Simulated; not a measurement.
# Transmission past a defect: InAs wire along [110], 2 atoms a period, H-terminated, Fe placed on top of one In, part 2 of 3

Aim: how much does this defect scatter, and at which energies?

DFT PBE, plane waves, PAW; relaxation of a wire's period (the session's first sound run).

So far. Step 2 (Relaxation of atoms and period): The cell's length comes to 4.531 Å with spin left out.

**3. Bands of the perfect wire**

This step: DFT PBE, plane waves, PAW; channels and complex bands of a perfect wire.

At the relaxed period the Bloch states of the perfect wire are found at each energy: those that move forward count the open channels, and those that decay describe how a disturbance dies away inside the wire itself. An energy step of 0.035 eV is under the 0.039 eV that the program asks for its thermal average at 300 K.

The input, input.yaml:

```yaml
crystal:
  lattice:
    - [10.27, 0.0, 0.0]
    - [0.0, 9.707, 0.0]
    - [0.0, 0.0, 4.5307204852]
  atoms:
    - { symbol: H, position: [0.347768556, 0.660772766, 0.0] }
    - { symbol: In, position: [0.420752093, 0.499985981, 0.0] }
    - { symbol: As, position: [0.566915626, 0.499985981, 0.5] }
    - { symbol: H, position: [0.664873717, 0.382970602, 0.5] }
    - { symbol: H, position: [0.664873717, 0.617001359, 0.5] }
    - { symbol: H, position: [0.347768556, 0.339199195, 0.0] }
kpoints:
  mp_grid: { grid: [1, 1, 18] }
scf:
  occupations: { method: fermi_dirac, width: 0.05 }
hamiltonian:
  xc: pbe
output:
  transmission:
    e_range: [-1.26, 1.26]
    de: 0.035
    kmesh: [1, 1]
    reduced_basis: true
    leads: [[0, 0]]
basis:
  ecutwfc: "350 eV"
```

Started as:

```console
$ dft run input.yaml --threads 4 --pin off --max-ram 16384MiB --backend cpu --events-out ev --progress --plain --runs-dir out
```

Numbers of over 12 decimals in the logs are rounded to 6 here.

What it wrote:

```text
Warning: basis.ecutwfc = 350 eV is below the records' recommended 420 eV, and the density's cutoff is lower with it unless basis.ecutrho_ratio is high enough to keep the records' density cutoff: compare with a run at a higher cutoff
[...]
Crystal: 6 atoms, lattice volume = 451.672 Å³
Basis set: ecut = 350 eV, 6719 PW (Γ)
Bands: 22, of which v1, the nominal top of the filled ones, is band 16 counted from 1 (15 counted from 0)
Symmetry: 4 space group operations
[...]
k-points: 10 of 18
[...]
SCF iter   1: F=—  HF=-10516.358514 eV  |F-HF|=—  |Δ(HF+E_count)|=         —  Δρ=1.66e-3  dr2=3.72e-2  ethr=1.77e-3  ⟨swp⟩=6.8  Hψ=1262  notcnv=0
[...]
SCF iter   6: F=-10516.356083 eV  HF=-10516.356083 eV  |F-HF|=1.99e-7  |Δ(HF+E_count)|=   3.40e-7  Δρ=4.27e-6  dr2=6.62e-8  ethr=3.13e-10  ⟨swp⟩=10.1  Hψ=974  notcnv=0
SCF 1 converged in 6 iterations: F = -10516.356083 eV  dr2 = 6.62e-8
[...]
transmission: 6 of 36 steps passed
transmission: 12 of 36 steps passed
[...]
transmission: 36 of 36 steps passed
Second SCF, for the conductance: iteration 1, dr2 7.015e-8 eV
Second SCF, for the conductance: iteration 2, dr2 1.405e-8 eV
transmission: 6 of 36 steps passed
transmission: 12 of 36 steps passed
[...]
transmission: 36 of 36 steps passed
SCF converged after 6 iterations
Free energy (F): -10516.356083 eV
[...]
Internal energy: -10516.356083 eV  (E = F + TS)
E sigma→0 (E₀):  -10516.356083 eV
Fermi energy:    -2.624933 eV
[...]
--- Band table (eV; the first three rows and the last of 10) ---
  k-point 0: bands = [... 12 lower, -7.9795, -5.5266, -5.3969, -4.2957, -0.9756, 0.5455, 0.8237, 0.9161, ... 2 higher]
  k-point 1: bands = [... 12 lower, -7.9752, -5.5679, -5.3948, -4.3490, -0.8439, 0.5378, 0.8286, 0.9233, ... 2 higher]
  k-point 2: bands = [... 12 lower, -7.9627, -5.6927, -5.3893, -4.4697, -0.4954, 0.5075, 0.8419, 0.9518, ... 2 higher]
  k-point 9: bands = [... 12 lower, -7.8321, -6.8540, -5.3344, -4.8958, 0.0508, 0.8378, 0.9348, 2.0669, ... 2 higher]
--- Transmission ---
  basis      : 731 plane waves across, 6 finite elements along
  points     : 1, standing for a mesh of 1 x 1
  filling    : by a second SCF (2 iterations) under fermi_dirac of width 0.025852 eV on a mesh of 1 x 1 x 36, whose Fermi level is -2.629819 eV
  energies   : 73 from -1.260000 to 1.260000 eV about the Fermi level, 0.035000 eV apart; the leads are filled to 0.000000 eV, and channels, transmission and decay are at 0.000000 eV
  crystal 0  : H4In1As1, at the sites [0, 0], period 4.5307 Å: whole cells are its period
    offset         : up to 0.0000 Å between an atom of the period and one for which it stands
    channels       : 0.000000e0 a spin
    conductance    : none, crystal 0 has no channel at the energies, or these end too early or step too widely for 300 K: set another output.transmission.e_range or a lower de, or, where they end at an eighth of basis.ecutwfc, a higher one
    slowest decay  : 0.2076 /Å at (0.0000, 0.0000)
```

Run time: 89 s. Hardware: 4 threads of Arm Neoverse V1, shared host; peak memory 0.83 GiB; 5 min of CPU time.

Reading the cycles: dr2 is the Hartree energy of the density residual (eV), the measure of convergence; HF is the Harris–Foulkes estimate of the energy, which meets the free energy F at convergence.

Numbers from this step:

```
channels at the energy nearest the Fermi level, one spin        : 0
slowest decay in the lead at the energy nearest the Fermi level : 0.2076 Å⁻¹
band gap                                                        : 3.320 eV
```

The open channels of the lead, one spin stays at 0 for energy from -1.26 to 1.26 eV.

The slowest values at each energy, most degenerate partners merged, listed up to 1.5 1/Å. The Im kz of the slowest decaying states by energy, zero at the Fermi level:

```
energy (eV)  decay 1 (Å⁻¹)  decay 2 (Å⁻¹)  decay 3 (Å⁻¹)  decay 4 (Å⁻¹)
     -1.190          0.173          0.594          0.778           1.12
     -1.015          0.189          0.597          0.780           1.10
     -0.805          0.200          0.597          0.780           1.08
     -0.595          0.207          0.595          0.778           1.05
     -0.385          0.210          0.590          0.774           1.02
     -0.210          0.210          0.584          0.770          1.000
      0.000          0.208          0.575          0.763          0.972
      0.210          0.202          0.564          0.755          0.942
      0.385          0.196          0.553          0.748          0.917
      0.595          0.185          0.539          0.738          0.886
      0.805          0.171          0.522          0.727          0.854
      1.015          0.153          0.504          0.715          0.820
      1.190          0.134          0.487          0.703          0.790
```

By hand: a barrier of this wire, of length L, would pass T ∝ exp(−2κL) at this energy; with κ = 0.208 Å⁻¹ one decade takes ln 10 / (2κ) = 5.55 Å.

At the computed energy nearest the Fermi level there are 0 channels a spin; the gap is 3.32 eV.

**4. Relaxing the junction**

This step: DFT PBE, plane waves, PAW; relaxation of a junction in a wire, ends held.

System of this step: InAs wire along [110], 2 atoms a period, H-terminated, Fe placed on top of one In. The cell holds 43 atoms: 28 H, 7 In, 7 As and 1 Fe. Its edges and angles: a = 10.270 Å, b = 9.707 Å, c = 31.715 Å, α = 90.0°, β = 90.0°, γ = 90.0°. Regions: held atoms, 24 atoms (16 H, 4 In and 4 As); free atoms, 19 atoms (12 H, 3 In, 3 As and 1 Fe). Vacuum lies along a and b. The structure's axis is c.

19 atoms at the defect are free to relax, while 24 stay where the perfect wire has them, so that the ends still repeat as a lead. The cutoff is set under the files' recommended one to save time.

The input, input.yaml:

```yaml
crystal:
  lattice:
    - [10.27, 0.0, 0.0]
    - [0.0, 9.707, 0.0]
    - [0.0, 0.0, 31.7150433963]
  atoms:
    - { symbol: H, position: [0.347768556, 0.660772766, 0.0] }
    - { symbol: In, position: [0.420752093, 0.499985981, 0.0] }
    - { symbol: As, position: [0.566915626, 0.499985981, 0.071428571] }
    - { symbol: H, position: [0.664873717, 0.382970602, 0.071428571] }
    - { symbol: H, position: [0.664873717, 0.617001359, 0.071428571] }
    - { symbol: H, position: [0.347768556, 0.339199195, 0.0] }
    - { symbol: H, position: [0.347768556, 0.660772766, 0.142857143] }
    - { symbol: In, position: [0.420752093, 0.499985981, 0.142857143] }
    - { symbol: As, position: [0.566915626, 0.499985981, 0.214285714] }
    - { symbol: H, position: [0.664873717, 0.382970602, 0.214285714] }
    - { symbol: H, position: [0.664873717, 0.617001359, 0.214285714] }
    - { symbol: H, position: [0.347768556, 0.339199195, 0.142857143] }
    - { symbol: H, position: [0.347768556, 0.660772766, 0.285714286] }
    - { symbol: In, position: [0.420752093, 0.499985981, 0.285714286] }
    - { symbol: As, position: [0.566915626, 0.499985981, 0.357142857] }
    - { symbol: H, position: [0.664873717, 0.382970602, 0.357142857] }
    - { symbol: H, position: [0.664873717, 0.617001359, 0.357142857] }
    - { symbol: H, position: [0.347768556, 0.339199195, 0.285714286] }
    - { symbol: H, position: [0.347768556, 0.660772766, 0.428571429] }
    - { symbol: In, position: [0.420752093, 0.499985981, 0.428571429] }
    - { symbol: As, position: [0.566915626, 0.499985981, 0.5] }
    - { symbol: H, position: [0.664873717, 0.382970602, 0.5] }
    - { symbol: H, position: [0.664873717, 0.617001359, 0.5] }
    - { symbol: H, position: [0.347768556, 0.339199195, 0.428571429] }
    - { symbol: H, position: [0.347768556, 0.660772766, 0.571428571] }
    - { symbol: In, position: [0.420752093, 0.499985981, 0.571428571] }
    - { symbol: As, position: [0.566915626, 0.499985981, 0.642857143] }
    - { symbol: H, position: [0.664873717, 0.382970602, 0.642857143] }
    - { symbol: H, position: [0.664873717, 0.617001359, 0.642857143] }
    - { symbol: H, position: [0.347768556, 0.339199195, 0.571428571] }
    - { symbol: H, position: [0.347768556, 0.660772766, 0.714285714] }
    - { symbol: In, position: [0.420752093, 0.499985981, 0.714285714] }
    - { symbol: As, position: [0.566915626, 0.499985981, 0.785714286] }
    - { symbol: H, position: [0.664873717, 0.382970602, 0.785714286] }
    - { symbol: H, position: [0.664873717, 0.617001359, 0.785714286] }
    - { symbol: H, position: [0.347768556, 0.339199195, 0.714285714] }
    - { symbol: H, position: [0.347768556, 0.660772766, 0.857142857] }
    - { symbol: In, position: [0.420752093, 0.499985981, 0.857142857] }
    - { symbol: As, position: [0.566915626, 0.499985981, 0.928571429] }
    - { symbol: H, position: [0.664873717, 0.382970602, 0.928571429] }
    - { symbol: H, position: [0.664873717, 0.617001359, 0.928571429] }
    - { symbol: H, position: [0.347768556, 0.339199195, 0.857142857] }
    - { symbol: Fe, position: [0.420752093, 0.782256507, 0.428571429], spin: 3.0 }
magnetization:
  spin_polarized: true
kpoints:
  mp_grid: { grid: [1, 1, 1] }
scf:
  occupations: { method: fermi_dirac, width: 0.1 }
hamiltonian:
  xc: pbe
relax:
  constraints:
    - { sites: [0, 1, 2, 3, 4, 5, 6, 7, 8, 9, 10, 11, 30, 31, 32, 33, 34, 35, 36, 37, 38, 39, 40, 41] }
  f_tol: 0.06
  max_steps: 35
basis:
  ecutwfc: "350 eV"
```

What it wrote:

```text
[...]
Warning: crystal.symmetry: narrowed to the stabiliser of the relax constraints — unitary ops 2 → 1; lowered at sites 8, 9, 10, 26, 27, 28 (the operations that carried what is held of a site onto what its image site leaves free; the constrained walk keeps no symmetry that its constraints do not admit)
[...]
Crystal: 43 atoms, lattice volume = 3161.701 Å³
Basis set: ecut = 350 eV, 47059 PW (Γ), exchange–correlation on 128×120×400 points (8 copies of the dense FFT grid, shifted against one another)
Bands: 165, of which v1, the nominal top of the filled ones, is band 120 counted from 1 (119 counted from 0)
Symmetry: 1 space group operations
k-points: 1
[...]
Starting moments: Σ|m| = 3 μB on 1 of 43 sites
[...]
SCF iter   1: F=—  HF=-78097.097915 eV  |F-HF|=—  |Δ(HF+E_count)|=         —  Δρ=1.49e-2 (↑1.44e-2 ↓1.49e-2)  dr2=2.73e1  dr2_m=1.98e-1  M=2.691 μB ∫|m|=3.134 μB  β_m=0.30  ethr=3.10e-3  ⟨swp⟩=11.5  Hψ=1624  notcnv=0  defer=5
[...]
spin=Collinear: LDOS preconditioning applied to the charge; magnetization (m = ρ↑ − ρ↓) channel mixes plain (no charge-response kernel on spin).
SCF iter   2: F=—  HF=-78092.041081 eV  |F-HF|=—  |Δ(HF+E_count)|=    5.06e0  Δρ=9.00e-3 (↑8.55e-3 ↓9.00e-3)  dr2=9.21e0  dr2_m=1.21e-1  M=2.892 μB ∫|m|=3.254 μB  β_m=0.49  ethr=3.10e-3  ⟨swp⟩=3.0  Hψ=564  notcnv=0  defer=32
[...]
SCF iter  15: F=-78090.151222 eV  HF=-78090.151236 eV  |F-HF|=1.34e-5  |Δ(HF+E_count)|=   6.92e-5  Δρ=4.77e-5 (↑1.14e-5 ↓4.77e-5)  dr2=4.54e-5  dr2_m=1.66e-5  M=3.851 μB ∫|m|=4.094 μB  ethr=1.90e-8  ⟨swp⟩=2.0  Hψ=976  notcnv=0
SCF 1 converged in 15 iterations: F = -78090.151222 eV  dr2 = 4.54e-5
[...]
relax step   1: F+E_penalty+E_count = -78090.15122245 eV  Δ(F+E_penalty+E_count) = +0.000e0 eV  max|allowed force component| = 2.944e0 eV/Å  Δτ_max = 0.0000 Å  (15 SCF iters, dr2 threshold 9.00e-5 eV, accepted)
[...]
Starting moments: Σ|m| = 3 μB on 1 of 43 sites; this step starts from the density that it was given
[...]
SCF iter   1: F=—  HF=-78090.523305 eV  |F-HF|=—  |Δ(HF+E_count)|=         —  Δρ=3.03e-3 (↑1.19e-3 ↓3.03e-3)  dr2=1.61e-1  dr2_m=6.90e-2  M=3.797 μB ∫|m|=4.069 μB  β_m=0.65  ethr=6.81e-5  ⟨swp⟩=1.5  Hψ=1111  notcnv=0  defer=33
[...]
spin=Collinear: Resta preconditioning applied to the charge; magnetization (m = ρ↑ − ρ↓) channel mixes plain (no charge-response kernel on spin).
SCF iter   2: F=—  HF=-78090.578780 eV  |F-HF|=—  |Δ(HF+E_count)|=   5.55e-2  Δρ=1.15e-3 (↑6.62e-4 ↓1.15e-3)  dr2=4.16e-2  dr2_m=9.76e-3  M=3.772 μB ∫|m|=4.065 μB  β_m=0.53  ethr=6.70e-5  ⟨swp⟩=2.5  Hψ=627  notcnv=0  defer=34
[...]
SCF iter   8: F=-78090.610805 eV  HF=-78090.610837 eV  |F-HF|=3.25e-5  |Δ(HF+E_count)|=   8.57e-5  Δρ=5.77e-5 (↑1.08e-5 ↓5.77e-5)  dr2=7.42e-5  dr2_m=2.65e-5  M=3.890 μB ∫|m|=4.189 μB  ethr=1.61e-8  ⟨swp⟩=2.0  Hψ=992  notcnv=0
SCF 2 converged in 8 iterations: F = -78090.610805 eV  dr2 = 7.42e-5
relax step   2: F+E_penalty+E_count = -78090.61080452 eV  Δ(F+E_penalty+E_count) = -4.596e-1 eV  max|allowed force component| = 1.284e0 eV/Å  Δτ_max = 0.1946 Å  (8 SCF iters, dr2 threshold 1.00e-4 eV, accepted)
SCF iter   1: F=—  HF=-78090.554920 eV  |F-HF|=—  |Δ(HF+E_count)|=         —  Δρ=3.35e-3 (↑1.06e-3 ↓3.35e-3)  dr2=1.01e-1  dr2_m=9.18e-2  M=3.843 μB ∫|m|=4.157 μB  β_m=0.65  ethr=6.05e-4  ⟨swp⟩=4.0  Hψ=812  notcnv=0  defer=33
[...]
SCF iter  11: F=-78090.698806 eV  HF=-78090.698821 eV  |F-HF|=1.50e-5  |Δ(HF+E_count)|=   2.71e-5  Δρ=2.67e-5 (↑8.06e-6 ↓2.67e-5)  dr2=2.15e-5  dr2_m=7.36e-6  M=3.872 μB ∫|m|=4.207 μB  ethr=2.15e-8  ⟨swp⟩=2.0  Hψ=976  notcnv=0
SCF 3 converged in 11 iterations: F = -78090.698806 eV  dr2 = 2.15e-5
relax step   3: F+E_penalty+E_count = -78090.69880643 eV  Δ(F+E_penalty+E_count) = -8.800e-2 eV  max|allowed force component| = 8.000e-1 eV/Å  Δτ_max = 0.1077 Å  (11 SCF iters, dr2 threshold 1.00e-4 eV, accepted)
[...]
relax step   4: F+E_penalty+E_count = -78090.77100825 eV  Δ(F+E_penalty+E_count) = -7.220e-2 eV  max|allowed force component| = 1.717e-1 eV/Å  Δτ_max = 0.1959 Å  (12 SCF iters, dr2 threshold 1.00e-4 eV, accepted)
[...]
relax step   5: F+E_penalty+E_count = -78090.78322295 eV  Δ(F+E_penalty+E_count) = -1.221e-2 eV  max|allowed force component| = 8.182e-2 eV/Å  Δτ_max = 0.0999 Å  (18 SCF iters, accepted)
SCF iter   1: F=—  HF=-78090.744962 eV  |F-HF|=—  |Δ(HF+E_count)|=         —  Δρ=1.85e-3 (↑5.14e-4 ↓1.85e-3)  dr2=2.84e-2  dr2_m=2.83e-2  M=3.915 μB ∫|m|=4.262 μB  β_m=0.65  ethr=5.96e-5  ⟨swp⟩=3.0  Hψ=778  notcnv=0  defer=36
[...]
SCF iter  20: F=-78090.787574 eV  HF=-78090.787574 eV  |F-HF|=1.67e-8  |Δ(HF+E_count)|=   5.39e-7  Δρ=2.02e-6 (↑4.64e-7 ↓2.02e-6)  dr2=6.67e-8  dr2_m=3.55e-8  M=3.916 μB ∫|m|=4.258 μB  ethr=1.82e-11  ⟨swp⟩=2.0  Hψ=1285  notcnv=0
SCF 6 converged in 20 iterations: F = -78090.787574 eV  dr2 = 6.67e-8
relax step   6: F+E_penalty+E_count = -78090.78757358 eV  Δ(F+E_penalty+E_count) = -4.351e-3 eV  max|allowed force component| = 4.057e-2 eV/Å  Δτ_max = 0.0568 Å  (20 SCF iters, accepted)
SCF converged after 20 iterations
Magnetization: 3.9161 μB (121.9580 up, 118.0420 down)
Absolute magnetization: 4.2608 μB (∫|ρ↑−ρ↓|, with the PAW one-centre terms)
[...]
Per-site moments (μB) at R_I (Å): [(-1.0397981726394064e-5, 0.714206), (-1.020753176252249e-5, 0.714206), (-1.9016513545521983e-5, 0.625899), (3.470175239904185e-6, 0.625899), (2.84487247861924e-6, 0.625899), (-1.0379170087015305e-5, 0.714206), (-4.81595935429002e-5, 0.714206), (-5.50615413095051e-5, 0.714206), (-0.000153173, 0.625899), (2.1183637092816155e-5, 0.625899), (1.9263676680339646e-5, 0.625899), (-4.5550675 [...]
Free energy (F): -78090.787574 eV
[...]
Internal energy: -78090.734714 eV  (E = F + TS)
E sigma→0 (E₀):  -78090.761144 eV
Entropy (-TS):   -0.052860 eV (-1.229 meV/atom)
Fermi energy:    -1.757863 eV
[...]
--- Forces (eV/Å), atoms counted from 1 ---
  atom   1  H     -0.00325061     0.00557053     0.00232657
  atom   2  In     0.00362447    -0.00000027    -0.00986201
  atom   3  As    -0.01843671     0.00007904     0.00071119
  atom   4  H      0.01008641    -0.01049080     0.00161800
  atom   5  H      0.01014838     0.01053136     0.00148956
  atom   6  H     -0.00324128    -0.00556046     0.00232260
  atom   7  H     -0.00446557     0.00601451     0.00330370
  atom   8  In     0.01023934    -0.00087043    -0.01411236
  atom   9  As    -0.01231910    -0.01048299    -0.05900894
  atom  10  H      0.00489222    -0.00957004     0.00261375
  atom  11  H      0.00060474     0.01071419     0.01861436
  atom  12  H     -0.00440252    -0.00550872     0.00311218
  atom  13  H     -0.01063700     0.00203575    -0.00378969
  atom  14  In     0.00425715     0.00815534     0.00205192
  atom  15  As     0.00740093    -0.00166277     0.00013257
  atom  16  H     -0.00749913     0.00099608     0.00983284
  atom  17  H     -0.00345399    -0.00526682    -0.01313664
  atom  18  H      0.00910660     0.00845025     0.00074650
  atom  19  H     -0.00853894     0.03136373    -0.00041857
  atom  20  In    -0.00884115    -0.04057228     0.00667042
  atom  21  As     0.00623329     0.00817828    -0.02390189
  atom  22  H      0.00745104    -0.00136739     0.00717807
  atom  23  H      0.00083140    -0.00527407     0.01177745
  atom  24  H      0.01517133    -0.01991468    -0.00384754
  atom  25  H     -0.00401695    -0.00051648     0.00006268
  atom  26  In    -0.00014383     0.00763148     0.01766804
  atom  27  As    -0.01799152    -0.00919137     0.00055598
  atom  28  H      0.00295294    -0.00314037    -0.00370725
  atom  29  H     -0.00114500     0.00377060    -0.00232617
  atom  30  H      0.00712441     0.00390116    -0.00270947
  atom  31  H     -0.00563057     0.00381440    -0.00059503
  atom  32  In     0.00896862     0.00479672     0.02870591
  atom  33  As    -0.02269334    -0.00006397     0.01332890
  atom  34  H      0.00973932    -0.01050159     0.00011219
  atom  35  H      0.00960657     0.01045049     0.00000075
  atom  36  H     -0.00208278    -0.00313721    -0.00400817
  atom  37  H     -0.00359456     0.00566592     0.00209432
  atom  38  In     0.00582477     0.00004948    -0.00978146
  atom  39  As    -0.01761195    -0.00001036     0.00318211
  atom  40  H      0.01019548    -0.01049835     0.00121521
  atom  41  H      0.01019187     0.01049875     0.00120703
  atom  42  H     -0.00362146    -0.00570895     0.00207789
  atom  43  Fe     0.00894014     0.01662272     0.00653637
  max |Σ_I F_I| component: 4.39e-5 eV/Å
--- Relaxed structure (6 steps of the walk, 6 accepted, 0 SCFs on fresh bases) ---
  F+E_penalty+E_count = -78090.78757358 eV   max|allowed force component| = 4.057e-2 eV/Å
  atoms:
    - { symbol: H, position: [0.347768556, 0.660772766, 8.139532910727206e-11] }
    - { symbol: In, position: [0.420752093, 0.499986, 8.139532910727206e-11] }
    - { symbol: As, position: [0.566915626, 0.499986, 0.071429] }
    - { symbol: H, position: [0.664873717, 0.382971, 0.071429] }
    - { symbol: H, position: [0.664873717, 0.617001, 0.071429] }
    - { symbol: H, position: [0.347768556, 0.339199195, 8.139532910727206e-11] }
    - { symbol: H, position: [0.347768556, 0.660772766, 0.142857] }
    - { symbol: In, position: [0.420752093, 0.499986, 0.142857] }
    - { symbol: As, position: [0.566915626, 0.499986, 0.214286] }
    - { symbol: H, position: [0.664873717, 0.382971, 0.214286] }
    - { symbol: H, position: [0.664873717, 0.617001, 0.214286] }
    - { symbol: H, position: [0.347768556, 0.339199195, 0.142857] }
    - { symbol: H, position: [0.347697, 0.658259, 0.286657] }
    - { symbol: In, position: [0.419731, 0.496981, 0.285193] }
    - { symbol: As, position: [0.570920, 0.497398, 0.355385] }
    - { symbol: H, position: [0.669426, 0.380478, 0.355551] }
    - { symbol: H, position: [0.668797, 0.614617, 0.354750] }
    - { symbol: H, position: [0.346033, 0.336565, 0.284907] }
    - { symbol: H, position: [0.317289, 0.662657, 0.423403] }
    - { symbol: In, position: [0.431862, 0.504172, 0.428794] }
    - { symbol: As, position: [0.569720, 0.500544, 0.502516] }
    - { symbol: H, position: [0.668636, 0.383276, 0.502197] }
    - { symbol: H, position: [0.667011, 0.618318, 0.502901] }
    - { symbol: H, position: [0.346073, 0.349785, 0.429601] }
    - { symbol: H, position: [0.346359, 0.660344, 0.572666] }
    - { symbol: In, position: [0.419293, 0.499525, 0.572886] }
    - { symbol: As, position: [0.568703, 0.500555, 0.643500] }
    - { symbol: H, position: [0.666494, 0.383373, 0.643469] }
    - { symbol: H, position: [0.666464, 0.617767, 0.643379] }
    - { symbol: H, position: [0.346367, 0.338738, 0.572925] }
    - { symbol: H, position: [0.347768556, 0.660772766, 0.714286] }
    - { symbol: In, position: [0.420752093, 0.499986, 0.714286] }
    - { symbol: As, position: [0.566915626, 0.499986, 0.785714] }
    - { symbol: H, position: [0.664873717, 0.382971, 0.785714] }
    - { symbol: H, position: [0.664873717, 0.617001, 0.785714] }
    - { symbol: H, position: [0.347768556, 0.339199195, 0.714286] }
    - { symbol: H, position: [0.347768556, 0.660772766, 0.857143] }
    - { symbol: In, position: [0.420752093, 0.499986, 0.857143] }
    - { symbol: As, position: [0.566915626, 0.499986, 0.928571] }
    - { symbol: H, position: [0.664873717, 0.382971, 0.928571] }
    - { symbol: H, position: [0.664873717, 0.617001, 0.928571] }
    - { symbol: H, position: [0.347768556, 0.339199195, 0.857143] }
    - { symbol: Fe, position: [0.431069, 0.779379, 0.438144] }
```

Wall time 3.1 min (4 threads); peak memory 2.8 GiB.

(Continued in part 3 of 3.)

[Logs are printed without paths, hosts, clocks, repeated set-up lines and the standing remarks that a program may print on its own settings, such as how far it seeks lower states.]

[Hosts, paths, dates, database ids (printed as entryN), source tags and the programs' standing remarks are cut or masked in the printed files.]
